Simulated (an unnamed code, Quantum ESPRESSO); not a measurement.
# Thickness dependence of honeycomb GaAs, part 7 of 8

Aim: screening, gap and ionisation potential of honeycomb GaAs against the number of layers.

Quantum ESPRESSO 7.5; plane-wave DFT, vdW-DF-cx, GBRV ultrasoft pseudopotentials made under PBE; geometry by the unnamed code with PAW datasets.

So far. Step 14 (Band structure, 2 layers: no field): By band count these two levels touch or overlap: there is no gap, and they are no band edges. Step 17 (Ground state, 3 layers: no field): By band count these two levels touch or overlap: there is no gap, and they are no band edges.

## 19. SCF with pw.x, 3 layers: field 0.1 V/Å

Contents of n3.f1.in:

```
&control
  prefix = 'n3.f1'
  outdir = './out'
  pseudo_dir = './pseudo'
  calculation = 'scf'
  tprnfor = .true.
  tefield = .true.
  dipfield = .true.
/
&system
  ibrav = 0
  nat = 6
  ntyp = 2
  ecutwfc = 40
  ecutrho = 200
  input_dft = 'vdw-df-cx'
  occupations = 'smearing'
  smearing = 'fd'
  degauss = 0.004
  edir = 3
  emaxpos = 0.97
  eopreg = 0.04
  eamp = 0.00194469
  nbnd = 40
/
&electrons
  conv_thr = 1e-09
  mixing_beta = 0.4
  electron_maxstep = 120
  mixing_mode = 'plain'
  startingpot = 'file'
/
ATOMIC_SPECIES
  As  74.9216  as_pbe_v1.uspp.F.UPF
  Ga  69.7230  ga_pbe_v1.4.uspp.F.UPF
CELL_PARAMETERS angstrom
  4.01531404914874 -0.00000000000000 -0.00000000000000
  -2.00765702457437 3.47736397073537 0.00000000000000
  -0.00000000000000 0.00000000000000 25.34000000000000
ATOMIC_POSITIONS crystal
  As  0.666666666667 0.333333333333 0.352226412693
  Ga  0.333333333333 0.666666666667 0.384047498482
  As  0.333333333333 0.666666666667 0.485765873698
  Ga  0.666666666667 0.333333333333 0.515282054990
  As  0.666666666667 0.333333333333 0.617503449214
  Ga  0.333333333333 0.666666666667 0.645174710924
K_POINTS automatic
  6 6 1 0 0 0
```

Command:

```
$ cp -r out/n3.f0.save out/n3.f1.save
$ OMP_NUM_THREADS=1 mpirun -n 4 pw.x -nk 2 -in n3.f1.in > n3.f1.out
```

The log of the run:

```text
[banner, memory and clock lines left out]
Program PWSCF v.7.5 starts
[...]
number of electrons       =        72.00
     number of Kohn-Sham states=           40
     kinetic-energy cutoff     =      40.0000  Ry
     charge density cutoff     =     200.0000  Ry
[...]
number of k points=    20  Fermi-Dirac smearing, width (Ry)=  0.0040
[...]
Dense  grid:   113819 G-vectors     FFT dimensions: (  36,  36, 216)
[...]
The initial density is read from file :
[...]
negative rho (up, down):  5.581E-04 0.000E+00
[...]
Starting wfcs are   48 randomized atomic wfcs
[...]
negative rho (up, down):  5.631E-04 0.000E+00
[...]
estimated scf accuracy    <       0.35661368 Ry
[...]
negative rho (up, down):  3.046E-04 0.000E+00
[...]
estimated scf accuracy    <     113.69194799 Ry
[...]
negative rho (up, down):  3.131E-04 0.000E+00
[...]
estimated scf accuracy    <       0.05827820 Ry
[...]
negative rho (up, down):  3.176E-04 0.000E+00
[...]
estimated scf accuracy    <       0.00846733 Ry
[...]
negative rho (up, down):  3.224E-04 0.000E+00
[...]
estimated scf accuracy    <       0.00264226 Ry
[...]
negative rho (up, down):  3.314E-04 0.000E+00
[...]
estimated scf accuracy    <       0.00170168 Ry
[...]
negative rho (up, down):  3.404E-04 0.000E+00
[...]
estimated scf accuracy    <       0.00079882 Ry
[...]
negative rho (up, down):  3.454E-04 0.000E+00
[...]
estimated scf accuracy    <       0.00042831 Ry
[...]
negative rho (up, down):  3.559E-04 0.000E+00
[...]
estimated scf accuracy    <       0.00031841 Ry
[...]
negative rho (up, down):  5.312E-04 0.000E+00
[...]
estimated scf accuracy    <       0.00020263 Ry
[...]
negative rho (up, down):  5.414E-04 0.000E+00
[...]
estimated scf accuracy    <       0.00000120 Ry
[...]
negative rho (up, down):  5.461E-04 0.000E+00
[...]
estimated scf accuracy    <       0.00000081 Ry
[...]
negative rho (up, down):  5.571E-04 0.000E+00
[...]
estimated scf accuracy    <       0.00000074 Ry
[...]
negative rho (up, down):  5.595E-04 0.000E+00
[...]
estimated scf accuracy    <       0.00000009 Ry
[...]
negative rho (up, down):  5.626E-04 0.000E+00
[...]
estimated scf accuracy    <       0.00000002 Ry
[...]
negative rho (up, down):  5.619E-04 0.000E+00
[...]
estimated scf accuracy    <          2.2E-09 Ry
[...]
negative rho (up, down):  5.621E-04 0.000E+00
[...]
Computed dipole along edir(3) :
        Dipole                0.4715 Ry au,          1.1984 Debye
        Dipole field          0.0025 Ry au,
        E field amplitude [Ha a.u.]:  1.9447E-03
        Potential amp.       -0.0493 Ry
        Total length         45.9702 bohr
[...]
the Fermi energy is    -0.0782 ev
!    total energy              =   -1363.92633962 Ry
     estimated scf accuracy    <          8.5E-10 Ry
     smearing contrib. (-TS)   =      -0.00164221 Ry
     internal energy E=F+TS    =   -1363.92469740 Ry
[...]
one-electron contribution =   -5278.41458987 Ry
     hartree contribution      =    2641.69225740 Ry
     xc contribution           =    -236.86174249 Ry
     ewald contribution        =    1509.66004138 Ry
     electric field correction =      -0.00066383 Ry
     convergence has been achieved in  17 iterations
     negative rho (up, down):  5.621E-04 0.000E+00
[...]
Total force =     0.003068     Total SCF correction =     0.000097
[...]
```

Hardware: 4 MPI ranks of Intel Xeon Platinum 8259CL at 2.50GHz (Skylake/Cascade Lake), shared host.

Read from the output:

```
free energy                          : -18557.1632 eV
energy at zero smearing              : -18557.1520 eV
Fermi energy                         : -0.0782 eV
dipole along the normal              : 0.2495 e·Å
valence top, on the run's zero       : 0.1885 eV
conduction bottom, on the run's zero : -0.04453 eV
```

By band count these two levels touch or overlap: there is no gap, and they are no band edges.

## 20. Potential by pp.x, 3 layers

Contents of n3.f1.pot.in:

```
&inputpp
  prefix = 'n3.f1'
  outdir = './out'
  filplot = 'n3.f1.pot.dat'
  plot_num = 11
/
```

Command:

```
$ OMP_NUM_THREADS=1 mpirun -n 4 pp.x -in n3.f1.pot.in > n3.f1.pot.out
```

Numbers from this step:

```
slope of the potential above                                          : 0.1002 eV/Å
upper vacuum line continued to the top atoms, over the Fermi level    : 3.420 eV
slope of the potential below                                          : 0.09995 eV/Å
lower vacuum line continued to the bottom atoms, over the Fermi level : 5.911 eV
```

The slope in the vacuum is 0.100 eV/Å for an applied 0.10 V/Å, as it should be.

## 21. Bands along a path, 3 layers: no field

n3.f0.bands.in, as its differences from the input of step 19:

```diff
@@ -1,7 +1,6 @@
 &control
-  prefix = 'n3.f1'
+  prefix = 'n3.f0.bands'
   outdir = './out'
   pseudo_dir = './pseudo'
-  calculation = 'scf'
-  tprnfor = .true.
+  calculation = 'bands'
   tefield = .true.
@@ -22,3 +21,3 @@
   eopreg = 0.04
-  eamp = 0.00194469
+  eamp = 0.0
   nbnd = 40
@@ -26,7 +25,6 @@
 &electrons
-  conv_thr = 1e-09
+  conv_thr = 1e-07
   mixing_beta = 0.4
   electron_maxstep = 120
-  mixing_mode = 'plain'
-  startingpot = 'file'
+  mixing_mode = 'local-TF'
 /
@@ -46,3 +44,7 @@
   Ga  0.333333333333 0.666666666667 0.645174710924
-K_POINTS automatic
-  6 6 1 0 0 0
+K_POINTS crystal_b
+4
+  0.0000000000 0.0000000000 0.0000000000 12
+  0.5000000000 0.0000000000 0.0000000000 12
+  0.3333333333 0.3333333333 0.0000000000 12
+  0.0000000000 0.0000000000 0.0000000000 1
```

Command:

```
$ cp -r out/n3.f0.save out/n3.f0.bands.save
$ cp out/n3.f0.xml out/n3.f0.bands.xml
$ OMP_NUM_THREADS=1 mpirun -n 4 pw.x -nk 4 -in n3.f0.bands.in > n3.f0.bands.out
```

The log of the run:

```text
[banner, memory and clock lines left out]
Program PWSCF v.7.5 starts

          URL

     Presently no symmetry can be used with electric field

     IMPORTANT: XC functional enforced from input :
     Exchange-correlation= VDW-DF-CX
                           (   1   4  27   0   1   0   0)
     Any further DFT definition will be discarded
     Please, verify this is what you really want

     Atomic positions and unit cell read from directory:
     ./out/n3.f0.bands.save/

     G-vector sticks info

     bravais-lattice index     =            0
     lattice parameter (alat)  =       7.5878  a.u.
     unit-cell volume          =    2387.6622 (a.u.)^3
     number of atoms/cell      =            6
     number of atomic types    =            2
     number of electrons       =        72.00
     number of Kohn-Sham states=           40
     kinetic-energy cutoff     =      40.0000  Ry
     charge density cutoff     =     200.0000  Ry
     Exchange-correlation= VDW-DF-CX
                           (   1   4  27   0   1   0   0)

     celldm(1)=   7.587844  celldm(2)=   0.000000  celldm(3)=   0.000000
     celldm(4)=   0.000000  celldm(5)=   0.000000  celldm(6)=   0.000000

     crystal axes: (cart. coord. in units of alat)
               a(1) = (   1.000000  -0.000000  -0.000000 )
               a(2) = (  -0.500000   0.866025   0.000000 )
               a(3) = (  -0.000000   0.000000   6.310839 )

     reciprocal axes: (cart. coord. in units 2 pi/alat)
               b(1) = (  1.000000  0.577350  0.000000 )
               b(2) = (  0.000000  1.154701  0.000000 )
               b(3) = (  0.000000  0.000000  0.158458 )

     PseudoPot. # 1 for As read from file:
     ./pseudo/as_pbe_v1.uspp.F.UPF
     Pseudo is Ultrasoft + core correction, Zval =  5.0
     Generated by new atomic code, or converted to UPF format
     Using radial grid of  875 points,  6 beta functions with:
                l(1) =   0
                l(2) =   0
                l(3) =   1
                l(4) =   1
                l(5) =   2
                l(6) =   2
     Q(r) pseudized with  8 coefficients,  rinner =    1.300   1.300   1.300
                                                       1.300   1.300

     PseudoPot. # 2 for Ga read from file:
     ./pseudo/ga_pbe_v1.4.uspp.F.UPF
     Pseudo is Ultrasoft + core correction, Zval = 19.0
     Generated by new atomic code, or converted to UPF format
     Using radial grid of  871 points,  6 beta functions with:
                l(1) =   0
                l(2) =   0
                l(3) =   1
                l(4) =   1
                l(5) =   2
                l(6) =   2
     Q(r) pseudized with  8 coefficients,  rinner =    1.250   1.250   1.250
                                                       1.250   1.250

     atomic species   valence    mass     pseudopotential
     As                5.00    74.92160     As( 1.00)
     Ga               19.00    69.72300     Ga( 1.00)

     No symmetry found

   Cartesian axes

     site n.     atom                  positions (alat units)
         1        As     tau(   1) = (   0.5000000   0.2886751   2.2228441  )
         2        Ga     tau(   2) = (  -0.0000000   0.5773503   2.4236619  )
         3        As     tau(   3) = (  -0.0000000   0.5773503   3.0655902  )
         4        Ga     tau(   4) = (   0.5000000   0.2886751   3.2518620  )
         5        As     tau(   5) = (   0.5000000   0.2886751   3.8969648  )
         6        Ga     tau(   6) = (  -0.0000000   0.5773503   4.0715936  )

     number of k points=    37  Fermi-Dirac smearing, width (Ry)=  0.0040
                       cart. coord. in units 2pi/alat
        k(    1) = (   0.0000000   0.0000000   0.0000000), wk =   0.0540541
        k(    2) = (   0.0416667   0.0240563   0.0000000), wk =   0.0540541
        k(    3) = (   0.0833333   0.0481125   0.0000000), wk =   0.0540541
        k(    4) = (   0.1250000   0.0721688   0.0000000), wk =   0.0540541
        k(    5) = (   0.1666667   0.0962250   0.0000000), wk =   0.0540541
        k(    6) = (   0.2083333   0.1202813   0.0000000), wk =   0.0540541
        k(    7) = (   0.2500000   0.1443376   0.0000000), wk =   0.0540541
        k(    8) = (   0.2916667   0.1683938   0.0000000), wk =   0.0540541
        k(    9) = (   0.3333333   0.1924501   0.0000000), wk =   0.0540541
        k(   10) = (   0.3750000   0.2165064   0.0000000), wk =   0.0540541
        k(   11) = (   0.4166667   0.2405626   0.0000000), wk =   0.0540541
        k(   12) = (   0.4583333   0.2646189   0.0000000), wk =   0.0540541
        k(   13) = (   0.5000000   0.2886751   0.0000000), wk =   0.0540541
        k(   14) = (   0.4861111   0.3127314   0.0000000), wk =   0.0540541
        k(   15) = (   0.4722222   0.3367877   0.0000000), wk =   0.0540541
        k(   16) = (   0.4583333   0.3608439   0.0000000), wk =   0.0540541
        k(   17) = (   0.4444444   0.3849002   0.0000000), wk =   0.0540541
        k(   18) = (   0.4305556   0.4089564   0.0000000), wk =   0.0540541
        k(   19) = (   0.4166667   0.4330127   0.0000000), wk =   0.0540541
        k(   20) = (   0.4027778   0.4570690   0.0000000), wk =   0.0540541
        k(   21) = (   0.3888889   0.4811252   0.0000000), wk =   0.0540541
        k(   22) = (   0.3750000   0.5051815   0.0000000), wk =   0.0540541
        k(   23) = (   0.3611111   0.5292377   0.0000000), wk =   0.0540541
        k(   24) = (   0.3472222   0.5532940   0.0000000), wk =   0.0540541
        k(   25) = (   0.3333333   0.5773503   0.0000000), wk =   0.0540541
        k(   26) = (   0.3055556   0.5292377   0.0000000), wk =   0.0540541
        k(   27) = (   0.2777778   0.4811252   0.0000000), wk =   0.0540541
        k(   28) = (   0.2500000   0.4330127   0.0000000), wk =   0.0540541
        k(   29) = (   0.2222222   0.3849002   0.0000000), wk =   0.0540541
        k(   30) = (   0.1944444   0.3367877   0.0000000), wk =   0.0540541
        k(   31) = (   0.1666667   0.2886751   0.0000000), wk =   0.0540541
        k(   32) = (   0.1388889   0.2405626   0.0000000), wk =   0.0540541
        k(   33) = (   0.1111111   0.1924501   0.0000000), wk =   0.0540541
        k(   34) = (   0.0833333   0.1443376   0.0000000), wk =   0.0540541
        k(   35) = (   0.0555556   0.0962250   0.0000000), wk =   0.0540541
        k(   36) = (   0.0277778   0.0481125   0.0000000), wk =   0.0540541
        k(   37) = (   0.0000000   0.0000000   0.0000000), wk =   0.0540541

     Dense  grid:   113819 G-vectors     FFT dimensions: (  36,  36, 216)

     Smooth grid:    81577 G-vectors     FFT dimensions: (  32,  32, 200)

     The potential is recalculated from file :
     ./out/n3.f0.bands.save/charge-density

[...]
-11.3716 -10.6558  -9.5528  -7.4364  -6.8437  -5.9226  -4.3659  -3.5231
    -3.0016  -2.4476  -2.0499  -0.5072   0.1352   2.3430   3.0635   3.2118

          k = 0.3889 0.4811 0.0000 ( 10176 PWs)   bands (ev):

   -95.0449 -94.9598 -94.9598 -94.4521 -94.3982 -94.3981 -93.6564 -93.6091
   -93.6091 -15.6157 -15.5095 -15.5041 -15.4645 -15.4430 -15.0389 -14.9635
   -14.9396 -14.8989 -14.8798 -14.2321 -14.1686 -14.1438 -14.1019 -14.0843
   -11.3354 -10.6284  -9.5243  -7.4289  -6.8479  -5.9364  -4.5224  -3.6583
    -2.9674  -2.5883  -2.0858  -0.4663   0.1366   2.4632   3.0741   3.4699

          k = 0.3750 0.5052 0.0000 ( 10150 PWs)   bands (ev):

   -95.0448 -94.9598 -94.9597 -94.4520 -94.3982 -94.3981 -93.6563 -93.6091
   -93.6090 -15.6155 -15.5097 -15.5037 -15.4641 -15.4438 -15.0384 -14.9635
   -14.9399 -14.8981 -14.8807 -14.2316 -14.1687 -14.1441 -14.1010 -14.0853
   -11.3014 -10.6033  -9.4980  -7.4252  -6.8554  -5.9537  -4.6491  -3.7744
    -2.9185  -2.7066  -2.1190  -0.4267   0.1288   2.5598   2.9615   3.4900

          k = 0.3611 0.5292 0.0000 ( 10148 PWs)   bands (ev):

   -95.0448 -94.9598 -94.9597 -94.4520 -94.3981 -94.3981 -93.6563 -93.6091
   -93.6090 -15.6153 -15.5099 -15.5033 -15.4637 -15.4444 -15.0381 -14.9636
   -14.9401 -14.8975 -14.8814 -14.2313 -14.1687 -14.1444 -14.1003 -14.0860
   -11.2727 -10.5828  -9.4764  -7.4253  -6.8648  -5.9720  -4.7412  -3.8607
    -2.8682  -2.7935  -2.1515  -0.3907   0.1145   2.6333   2.8785   3.4696

          k = 0.3472 0.5533 0.0000 ( 10160 PWs)   bands (ev):

   -95.0448 -94.9598 -94.9597 -94.4521 -94.3981 -94.3981 -93.6564 -93.6091
   -93.6090 -15.6153 -15.5100 -15.5031 -15.4635 -15.4448 -15.0380 -14.9636
   -14.9403 -14.8971 -14.8818 -14.2311 -14.1688 -14.1445 -14.0998 -14.0865
   -11.2529 -10.5690  -9.4618  -7.4276  -6.8733  -5.9872  -4.7964  -3.9130
    -2.8480  -2.8258  -2.1784  -0.3636   0.0994   2.6808   2.8285   3.4465

          k = 0.3333 0.5774 0.0000 ( 10158 PWs)   bands (ev):

   -95.0448 -94.9598 -94.9597 -94.4521 -94.3981 -94.3981 -93.6564 -93.6091
   -93.6090 -15.6153 -15.5100 -15.5031 -15.4634 -15.4450 -15.0379 -14.9635
   -14.9403 -14.8969 -14.8820 -14.2311 -14.1688 -14.1446 -14.0997 -14.0867
   -11.2455 -10.5639  -9.4564  -7.4293  -6.8772  -5.9936  -4.8145  -3.9302
    -2.8643  -2.8103  -2.1898  -0.3528   0.0922   2.6975   2.8121   3.4360

          k = 0.3056 0.5292 0.0000 ( 10160 PWs)   bands (ev):

   -95.0448 -94.9598 -94.9598 -94.4520 -94.3981 -94.3981 -93.6564 -93.6091
   -93.6091 -15.6152 -15.5100 -15.5033 -15.4637 -15.4446 -15.0380 -14.9636
   -14.9402 -14.8974 -14.8816 -14.2311 -14.1688 -14.1444 -14.1002 -14.0862
   -11.2805 -10.5875  -9.4815  -7.4135  -6.8518  -5.9561  -4.7474  -3.8658
    -2.8841  -2.8005  -2.1394  -0.3973   0.1276   2.6379   2.8736   3.4870

          k = 0.2778 0.4811 0.0000 ( 10172 PWs)   bands (ev):

   -95.0448 -94.9598 -94.9598 -94.4520 -94.3982 -94.3982 -93.6563 -93.6091
   -93.6091 -15.6145 -15.5102 -15.5040 -15.4643 -15.4439 -15.0377 -14.9640
   -14.9398 -14.8983 -14.8809 -14.2310 -14.1691 -14.1441 -14.1012 -14.0854
   -11.3912 -10.6655  -9.5627  -7.3421  -6.7514  -5.8219  -4.5644  -3.6889
    -3.0665  -2.6259  -2.0377  -0.4822   0.2030   2.5223   3.0349   3.6096

          k = 0.2500 0.4330 0.0000 ( 10176 PWs)   bands (ev):

   -95.0448 -94.9598 -94.9598 -94.4520 -94.3982 -94.3982 -93.6563 -93.6091
   -93.6091 -15.6127 -15.5108 -15.5049 -15.4649 -15.4437 -15.0368 -14.9647
   -14.9396 -14.8990 -14.8806 -14.2303 -14.1696 -14.1437 -14.1021 -14.0851
   -11.5683 -10.8008  -9.7003  -7.1884  -6.5532  -5.5807  -4.2935  -3.4275
    -3.2818  -2.3675  -1.9765  -0.5143   0.2552   2.4477   3.2215   3.7049

          k = 0.2222 0.3849 0.0000 ( 10180 PWs)   bands (ev):

   -95.0449 -94.9599 -94.9597 -94.4521 -94.3982 -94.3981 -93.6564 -93.6092
   -93.6090 -15.6096 -15.5122 -15.5059 -15.4652 -15.4444 -15.0349 -14.9655
   -14.9396 -14.8994 -14.8812 -14.2288 -14.1702 -14.1437 -14.1025 -14.0855
   -11.7878 -10.9826  -9.8824  -6.9477  -6.2602  -5.2450  -3.9608  -3.4820
    -3.0973  -2.0803  -1.9689  -0.4500   0.2529   2.4594   3.1910   3.7141

          k = 0.1944 0.3368 0.0000 ( 10194 PWs)   bands (ev):

   -95.0448 -94.9599 -94.9598 -94.4520 -94.3983 -94.3982 -93.6563 -93.6092
   -93.6091 -15.6053 -15.5140 -15.5072 -15.4650 -15.4462 -15.0325 -14.9661
   -14.9401 -14.8992 -14.8826 -14.2269 -14.1705 -14.1441 -14.1025 -14.0868
   -12.0245 -11.1903 -10.0895  -6.6437  -5.8937  -4.8376  -3.6509  -3.5464
    -2.7314  -2.1022  -1.6646  -0.3449   0.2323   2.5101   2.9713   3.4234

          k = 0.1667 0.2887 0.0000 ( 10197 PWs)   bands (ev):

   -95.0448 -94.9599 -94.9598 -94.4520 -94.3983 -94.3981 -93.6564 -93.6092
   -93.6091 -15.6000 -15.5160 -15.5089 -15.4644 -15.4487 -15.0298 -14.9661
   -14.9412 -14.8986 -14.8845 -14.2250 -14.1700 -14.1450 -14.1019 -14.0886
   -12.2577 -11.4027 -10.3011  -6.3304  -5.4796  -4.3840  -3.6396  -3.1765
    -2.3557  -2.1526  -1.2831  -0.3220   0.2925   2.4113   2.8700   3.1612

          k = 0.1389 0.2406 0.0000 ( 10241 PWs)   bands (ev):

   -95.0449 -94.9600 -94.9599 -94.4521 -94.3983 -94.3983 -93.6564 -93.6093
   -93.6092 -15.5944 -15.5179 -15.5111 -15.4636 -15.4516 -15.0278 -14.9649
   -14.9430 -14.8975 -14.8867 -14.2237 -14.1684 -14.1466 -14.1010 -14.0907
   -12.4728 -11.6029 -10.5005  -6.0829  -5.0374  -3.9050  -3.5088  -2.7841
    -2.1543  -1.9331  -0.9017  -0.4039   0.4435   2.1393   2.8196   2.9712

          k = 0.1111 0.1925 0.0000 ( 10217 PWs)   bands (ev):

   -95.0448 -94.9600 -94.9599 -94.4520 -94.3983 -94.3982 -93.6563 -93.6093
   -93.6092 -15.5890 -15.5193 -15.5137 -15.4625 -15.4544 -15.0268 -14.9624
   -14.9453 -14.8962 -14.8888 -14.2236 -14.1655 -14.1486 -14.0998 -14.0927
   -12.6593 -11.7789 -10.6758  -5.9483  -4.5962  -3.4309  -3.2330  -2.4191
    -1.9318  -1.5829  -0.5505  -0.5083   0.6000   1.7969   2.6265   2.8582

          k = 0.0833 0.1443 0.0000 ( 10231 PWs)   bands (ev):

   -95.0448 -94.9600 -94.9599 -94.4520 -94.3983 -94.3983 -93.6563 -93.6093
   -93.6092 -15.5846 -15.5202 -15.5163 -15.4614 -15.4566 -15.0269 -14.9589
   -14.9477 -14.8949 -14.8905 -14.2245 -14.1618 -14.1508 -14.0986 -14.0944
   -12.8105 -11.9224 -10.8187  -5.9059  -4.2408  -3.0369  -2.7339  -2.1088
    -1.5372  -1.2806  -0.5820  -0.2450   0.7039   1.3855   2.2803   2.7734

          k = 0.0556 0.0962 0.0000 ( 10225 PWs)   bands (ev):

   -95.0448 -94.9600 -94.9599 -94.4520 -94.3983 -94.3982 -93.6563 -93.6093
   -93.6092 -15.5816 -15.5205 -15.5184 -15.4604 -15.4583 -15.0277 -14.9554
   -14.9498 -14.8937 -14.8917 -14.2259 -14.1581 -14.1527 -14.0975 -14.0956
   -12.9214 -12.0283 -10.9240  -5.9085  -4.0492  -2.5621  -2.1606  -1.8753
    -1.1322  -1.0544  -0.4984  -0.0182   0.6708   0.9524   1.8452   2.4086

          k = 0.0278 0.0481 0.0000 ( 10267 PWs)   bands (ev):

   -95.0449 -94.9600 -94.9600 -94.4521 -94.3984 -94.3983 -93.6564 -93.6093
   -93.6093 -15.5800 -15.5204 -15.5198 -15.4598 -15.4593 -15.0286 -14.9528
   -14.9513 -14.8930 -14.8925 -14.2270 -14.1555 -14.1541 -14.0968 -14.0963
   -12.9891 -12.0930 -10.9884  -5.9216  -3.9784  -2.0305  -1.7381  -1.6940
    -0.9503  -0.9154  -0.1176   0.1207   0.2829   0.7639   1.4241   1.9846

          k = 0.0000 0.0000 0.0000 ( 10255 PWs)   bands (ev):

   -95.0448 -94.9600 -94.9600 -94.4521 -94.3984 -94.3984 -93.6564 -93.6093
   -93.6093 -15.5795 -15.5203 -15.5203 -15.4596 -15.4596 -15.0289 -14.9518
   -14.9518 -14.8927 -14.8927 -14.2275 -14.1545 -14.1545 -14.0966 -14.0966
   -13.0119 -12.1148 -11.0100  -5.9276  -3.9620  -1.6865  -1.6865  -1.6034
    -0.8686  -0.8686   0.0207   0.1671   0.1671   0.6754   1.2071   1.7832

     XML data file, pseudopotentials, collected wavefunctions

Note: The following floating-point exceptions are signalling: IEEE_UNDERFLOW_FLAG IEEE_DENORMAL
Note: The following floating-point exceptions are signalling: IEEE_UNDERFLOW_FLAG IEEE_DENORMAL
Note: The following floating-point exceptions are signalling: IEEE_UNDERFLOW_FLAG IEEE_DENORMAL
Note: The following floating-point exceptions are signalling: IEEE_UNDERFLOW_FLAG IEEE_DENORMAL
[key lines of the parts left out:]
Dipole field          0.0017 Ry au,
```

Read from the output:

```
dipole along the normal              : 0.1699 e·Å
valence top, on the run's zero       : 0.1671 eV
conduction bottom, on the run's zero : -0.06528 eV
```

(Part 7 of 8 ends here.)

[Logs are printed without paths, hosts, clocks, repeated set-up lines and the standing remarks that a program may print on its own settings, such as how far it seeks lower states.]

[Hosts, paths, dates, database ids (printed as entryN), source tags and the programs' standing remarks are cut or masked in the printed files.]

[Maps of the electrostatic potential energy from the unnamed code leave out the sawtooth potential of an applied field or a dipole correction, so their vacuum need not be flat; planar profiles and work functions include it.]
